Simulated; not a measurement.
**Mg2C3: optical spectrum from first principles**

Wanted: where Mg2C3 starts to absorb, how strongly, and its refractive index.

Method: DFT, PBE, plane-wave PAW, default files, scalar-relativistic, independent-particle optical response without local fields.

### 1. The structure

The structure is monoclinic, space group C2/m (No. 12). Conventional cell: a = 4.831 Å, b = 4.700 Å, c = 4.987 Å, α = 90.00°, β = 104.25°, γ = 90.00°. Nearest to Mg lie 6 C at 2.24 to 2.55 Å. Nearest to C lie 2 C at 1.34 Å and 2 Mg at 2.35 Å. Nearest to C lie 1 C at 1.34 Å and 5 Mg at 2.24 to 2.55 Å. Farther neighbours are not listed.

### 2. Ground state and bands

The self-consistent density comes first; it also tells whether there is a gap, which decides the occupations and the need for a Drude term.

This step: DFT, PBE, plane-wave PAW, default files, scalar-relativistic, ground state.

The input, input.yaml:

```yaml
crystal:
  lattice:
    - [2.4155, -2.35, 0.0]
    - [2.4155, 2.35, 0.0]
    - [-1.22707, 0.0, 4.83328]
  atoms:
    - { symbol: Mg, position: [0.1913, 0.1913, 0.7989] }
    - { symbol: Mg, position: [0.8087, 0.8087, 0.2011] }
    - { symbol: C, position: [0.5, 0.5, 0.5] }
    - { symbol: C, position: [0.7011, 0.7011, 0.7385] }
    - { symbol: C, position: [0.2989, 0.2989, 0.2615] }
kpoints:
  mp_grid: { grid: [7, 7, 5] }
  band_path:
    path:
      - [[0.0, 0.0, 0.0], [-0.49852046, -0.49852046, 0.00321873], [-0.53023675, -0.53023675, 0.26930171], [-0.5, -0.5, 0.5], [-0.55816881, -0.44183119, 0.5]]
      - [[-0.44183119, 0.44183119, 0.5], [0.0, 0.0, 0.5], [-0.46680417, -0.46680417, 0.73713575], [-0.46976325, -0.46976325, 0.73069829]]
      - [[-0.53319583, 0.46680417, 0.26286425], [-0.50147954, 0.49852046, -0.00321873], [-0.5, 0.5, 0.0], [0.0, 0.0, 0.0], [-0.5, 0.0, 0.0]]
      - [[-0.5, 0.0, 0.5], [0.0, 0.0, 0.0]]
    npoints: 5
scf:
  occupations: { method: fermi_dirac, width: 0.05 }
  n_extra_bands: 9
hamiltonian:
  xc: pbe
  pseudopotentials: { kind: paw }
output:
  forces: true
  stress: true
  populations: true
  write_bands: true
  write_density: true
  write_potential: true
  elf: true
  volumetric_format: npy
```

Run with:

```sh
$ dft run input.yaml --threads 2 --pin off --max-ram 5120MiB --backend cpu --events-out ev --progress --plain --runs-dir out
```

Numbers of over 12 decimals in the logs are rounded to 6 here.

The program printed:

```text
scf.n_extra_bands = 9 over 16 filled bands (N_el = 32.0): the run solves 25 bands
Engine: dft, x86_64-unknown-linux-gnu
Pseudopotentials: kind: paw
Pseudopotential: Mg, paw, valence charge 10, recommended cutoff 420 eV (normal), Mg.paw
Pseudopotential: C, paw, valence charge 4, recommended cutoff 420 eV (normal), C.paw
Functional definition: PBE
  parameter kappa = 0.804
  parameter beta = 0.066725
  exchange = pbe_x(kappa = kappa, mu = beta*pi^2/3)
  correlation = pbe_c(beta = beta)
Crystal: 5 atoms, lattice volume = 54.872 Å³
Basis set: ecut = 420 eV, 1081 PW (Γ), exchange–correlation on 48×48×72 points (8 copies of the dense FFT grid, shifted against one another)
Bands: 25, of which v1, the nominal top of the filled ones, is band 16 counted from 1 (15 counted from 0)
Symmetry: 4 space group operations
Space group: C2/m (ITA 12), of the structure as read, at distance tolerance 3.8e-5 Å
k-points: 72 of 245
Non-local potential: Mg, projectors of the file, l = 0: 3, l = 1: 2, l = 2: 1
Non-local potential: C, projectors of the file, l = 0: 2, l = 1: 2, l = 2: 1
PAW form: soft (Blöchl's): semilocal exchange-correlation on the pseudo side does not see the compensation charge
PAW one-centre angular grid: Mg, 110 points (default); XC on 64 Gauss nodes
PAW one-centre angular grid: C, 110 points (default); XC on 64 Gauss nodes
Initial density: superposition of atomic densities (neutral atoms: chi_scale 0, normalization atom), corrected by the library's trained network
Initial wavefunctions: pseudopotential atomic-orbital guess
Functional: x = pbe(κ = 0.804, μ = 0.219515), c = pbe(β = 0.066725)
SCF iter   1: F=—  HF=-4599.335341 eV  |F-HF|=—  |Δ(HF+E_count)|=         —  Δρ=2.17e-3  dr2=1.74e-3  ethr=1.77e-3  ⟨swp⟩=5.9  Hψ=8689  notcnv=0  defer=13
preconditioner: auto → none  [insulator: Δε(μ)=1.892 eV  Ē_g=13.603 eV  σ=0.050 eV  W_gap=1.00  n_scr=14 (ndim 8)  ℏωp=20.1 eV  f_vac=0.000  D(μ)=0.00/eV (n_scr^D=0)  ε∞_Penn≈3.2]
SCF iter   2: F=—  HF=-4599.336039 eV  |F-HF|=—  |Δ(HF+E_count)|=   6.98e-4  Δρ=9.79e-4  dr2=2.98e-4  ethr=5.45e-6  ⟨swp⟩=2.1  Hψ=3276  notcnv=0  defer=82
SCF iter   3: F=—  HF=-4599.336444 eV  |F-HF|=—  |Δ(HF+E_count)|=   4.05e-4  Δρ=1.88e-4  dr2=9.27e-6  ethr=9.30e-7  ⟨swp⟩=3.0  Hψ=2747  notcnv=0  defer=82
SCF iter   4: F=—  HF=-4599.336510 eV  |F-HF|=—  |Δ(HF+E_count)|=   6.59e-5  Δρ=5.23e-5  dr2=6.10e-7  ethr=2.90e-8  ⟨swp⟩=2.0  Hψ=2747  notcnv=0  defer=82
iter 5 did not close the SCF: its close was put off for the readings that it lacked (scf_convergence_deferred on its scf_iter line)
SCF iter   5: F=-4599.336511 eV  HF=-4599.336511 eV  |F-HF|=5.62e-8  |Δ(HF+E_count)|=   1.07e-6  Δρ=9.74e-6  dr2=7.66e-8  ethr=1.91e-9  ⟨swp⟩=2.0  Hψ=2747  notcnv=0  defer=82
SCF iter   6: F=-4599.336511 eV  HF=-4599.336511 eV  |F-HF|=2.68e-9  |Δ(HF+E_count)|=   1.91e-8  Δρ=3.29e-6  dr2=3.85e-9  ethr=2.39e-10  ⟨swp⟩=10.6  Hψ=11033  notcnv=0
SCF 1 converged in 6 iterations: F = -4599.336511 eV  dr2 = 3.85e-9
  greatest PAW one-centre occupation: 1.000 electrons in one spin orbital (limit 2), on the Mg atom at site 1 (counted from 0), in its partial waves of l = 0
NSCF: frozen V_eff on 64 k-points
SCF converged after 6 iterations
Free energy (F): -4599.336511 eV
Harris-Foulkes:  -4599.336511 eV  (|F-HF|=2.68e-9)
Internal energy: -4599.336511 eV  (E = F + TS)
E sigma→0 (E₀):  -4599.336511 eV
Fermi energy:    9.122245 eV
--- Per-component energies (eV) ---
  E_band       = -641.925499
  E_kinetic    = 420.581804
  E_local      = -3244.116923  (includes V_loc(G=0)·N_el)
  E_nonlocal   = 271.938408
  E_hartree    = 1119.441991
  E_xc         = -203.153350
  E_vxc        = -254.711583  (∫ρ·V_xc dr)
  E_paw        = -881.505616  (= ΣΔE_a)
  E_vpaw       = -74.503514  (= ΣTr[D̂ρ^β])
  E_aug_tail   = 0.000026  (compensation charges beyond the density's cutoff)
  E_ewald      = -2082.522853
  E_smearing   = -0.000000  (= −TS)
  E_closure    = 0.000000  (closes the sum)
  Σ components = -4599.336511   (vs F -4599.336511, Δ=0.00e0)
--- Forces (eV/Å), atoms counted from 1 ---
  atom   1  Mg    -0.03185583     0.00000000     0.07598685
  atom   2  Mg     0.03185583    -0.00000000    -0.07598685
  atom   3  C      0.00000000     0.00000000     0.00000000
  atom   4  C     -0.22268959    -0.00000000    -0.42254881
  atom   5  C      0.22268959     0.00000000     0.42254881
  max |Σ_I F_I| component: 2.78e-17 eV/Å
--- Stress (GPa, compression-positive) ---
       -0.234447       0.000000      -1.213476
        0.000000       0.340961      -0.000000
       -1.213476      -0.000000      -0.995354
  P = ⅓ Tr σ = -0.2963 GPa (-2.963 kbar)
--- Band table (eV; the first three rows and the last of 72) ---
  k-point 0: bands = [... 12 lower, 4.9048, 5.2862, 6.7320, 7.5132, 11.5580, 11.6389, 12.2697, 15.7637, ... 5 higher]
  k-point 1: bands = [... 12 lower, 4.8349, 5.0137, 6.9240, 7.7451, 11.0603, 12.0414, 12.4125, 15.1665, ... 5 higher]
  k-point 2: bands = [... 12 lower, 4.5280, 4.7358, 7.1918, 8.1547, 11.2093, 11.6827, 12.4681, 14.2228, ... 5 higher]
  k-point 71: bands = [... 12 lower, 3.0818, 3.9552, 5.7945, 6.4294, 10.2572, 12.0019, 13.0317, 15.0138, ... 5 higher]
--- Löwdin populations: 5 sites ---
  site symbol       q [e]
     0     Mg      8.4832
     1     Mg      8.4832
     2      C      4.2128
     3      C      5.2638
     4      C      5.2638
  spilling = 0.009164 (of n_electrons = 32.000000)
```

Wall time 1.3 s (2 threads of AMD EPYC 9R45, shared host); peak memory 0.42 GiB.

The column dr2 measures how far the density is from self-consistency, as an energy; F and HF (Harris–Foulkes) agree once it is small.

Numbers from this step:

```
free energy                  : -4599.3365 eV
Fermi energy                 : 9.122 eV
gap by band count            : 1.872 eV
electrons                    : 32
symmetry operations          : 4
pressure                     : -0.2963 GPa
gap on the k-mesh            : 1.872 eV
volume                       : 54.87 Å³
gap on the path              : 1.714 eV
least direct gap on the path : 2.421 eV
```

There is a gap, 1.71 eV on the path, so no carriers' term is needed. The cell is left with a pressure of -0.3 GPa and forces up to 0.48 eV/Å, as it stands unrelaxed at this level.

The electronic bands at the labelled points (eV, zero at the Fermi level; v1 is the highest filled band, c1 the lowest empty one):

```
          point     v4     v3     v2     v1    c1    c2    c3    c4
              Γ  -4.22  -3.84  -2.39  -1.61  2.44  2.52  3.15  6.64
0.40 of the way  -5.55  -4.76  -2.12  -1.79  2.67  3.30  4.43  5.33
              Y  -6.34  -4.62  -3.25  -2.02  0.85  1.13  2.13  4.66
0.40 of the way  -6.32  -4.63  -3.17  -2.28  1.00  1.21  2.30  4.89
              F  -6.28  -4.65  -3.04  -2.92  0.83  2.48  2.79  5.75
0.40 of the way  -6.16  -4.76  -3.50  -2.91  0.97  2.80  3.52  5.75
              L  -6.07  -4.86  -3.80  -2.96  1.25  2.63  4.57  5.59
0.40 of the way  -6.06  -4.92  -3.73  -2.94  1.25  2.65  4.55  5.62
              I  -6.03  -5.18  -3.43  -2.82  1.26  2.75  4.43  5.74
     jump to I1  -6.03  -5.18  -3.43  -2.82  1.26  2.75  4.43  5.74
0.60 of the way  -5.49  -5.16  -1.33  -1.17  1.79  2.50  4.28  6.20
              Z  -4.68  -4.40  -1.89  -0.89  2.22  2.50  3.19  4.96
0.40 of the way  -5.47  -4.92  -1.42  -1.06  1.68  2.12  3.83  6.38
              H  -6.29  -4.63  -2.99  -2.92  0.82  2.40  2.80  5.71
0.60 of the way  -6.28  -4.64  -3.02  -2.92  0.82  2.45  2.79  5.74
             F1  -6.28  -4.65  -3.04  -2.92  0.83  2.48  2.79  5.75
     jump to H1  -6.29  -4.63  -2.99  -2.92  0.82  2.40  2.80  5.71
0.40 of the way  -6.32  -4.63  -3.09  -2.47  0.91  1.51  2.47  5.08
             Y1  -6.34  -4.62  -3.25  -2.02  0.85  1.13  2.13  4.66
0.60 of the way  -6.34  -4.62  -3.25  -2.02  0.85  1.13  2.13  4.66
              X  -6.34  -4.62  -3.25  -2.02  0.85  1.13  2.13  4.66
0.40 of the way  -5.60  -4.37  -3.36  -2.40  2.17  2.85  3.22  5.58
              Γ  -4.22  -3.84  -2.39  -1.61  2.44  2.52  3.15  6.64
0.40 of the way  -4.62  -4.04  -2.51  -1.71  2.61  2.82  4.16  6.00
              N  -5.63  -4.07  -4.02  -1.05  2.05  3.71  5.32  5.67
      jump to M  -4.92  -4.02  -2.15  -1.15  1.27  2.87  4.86  5.66
```

ELF in the ac plane of the conventional cell at fractional y = 0.000, with atoms of Mg and C within 0.2 Å of it. It is the smooth field of the valence electrons, not physical close to the nuclei.

Values, 14 rows by 14 columns, each cell a mean:
```
0.11 0.07 0.14 0.18 0.12 0.07 0.14 0.33 0.57 0.69 0.71 0.70 0.62 0.35
0.10 0.21 0.35 0.37 0.30 0.07 0.20 0.55 0.76 0.82 0.84 0.86 0.82 0.56
0.11 0.34 0.29 0.30 0.33 0.09 0.32 0.64 0.70 0.54 0.52 0.77 0.86 0.58
0.11 0.35 0.36 0.35 0.20 0.15 0.49 0.69 0.60 0.22 0.24 0.69 0.84 0.52
0.07 0.18 0.25 0.17 0.12 0.40 0.68 0.80 0.76 0.52 0.50 0.73 0.77 0.46
0.07 0.04 0.05 0.12 0.38 0.63 0.64 0.68 0.83 0.81 0.71 0.67 0.60 0.35
0.11 0.14 0.24 0.41 0.62 0.68 0.33 0.20 0.62 0.75 0.62 0.47 0.33 0.18
0.16 0.37 0.53 0.62 0.75 0.80 0.55 0.37 0.60 0.62 0.38 0.17 0.08 0.07
0.20 0.61 0.73 0.68 0.67 0.81 0.84 0.75 0.65 0.38 0.11 0.08 0.09 0.05
0.21 0.73 0.80 0.52 0.24 0.51 0.75 0.69 0.43 0.13 0.20 0.34 0.35 0.16
0.24 0.79 0.82 0.49 0.22 0.49 0.68 0.56 0.20 0.16 0.35 0.29 0.36 0.24
0.29 0.79 0.86 0.77 0.70 0.76 0.71 0.44 0.10 0.22 0.37 0.30 0.36 0.17
0.27 0.67 0.81 0.84 0.83 0.78 0.59 0.28 0.07 0.13 0.29 0.31 0.20 0.07
0.16 0.32 0.41 0.41 0.42 0.42 0.30 0.19 0.17 0.14 0.14 0.14 0.13 0.11
```

Valence density in the ac plane of the conventional cell at fractional y = 0.000, with atoms of Mg and C within 0.2 Å of it. It is the smooth field of the valence electrons, not physical close to the nuclei.

Ten steps, logarithmic in the rise over the least value, from '0' (0 e/Å³) to '9' (23 e/Å³), each cell a mean:
```
00231000112110
04785101233321
16996101344421
16873012444421
02421123444310
00001234543110
00002344431000
00013454321000
01234443210110
01344432114662
12344431027984
11344320038983
01222110025630
00111000001100
```

(Continued in part 2 of 2.)

[Logs are printed without paths, hosts, clocks, repeated set-up lines and the standing remarks that a program may print on its own settings, such as how far it seeks lower states.]

[Hosts, paths, dates, database ids (printed as entryN), source tags and the programs' standing remarks are cut or masked in the printed files.]
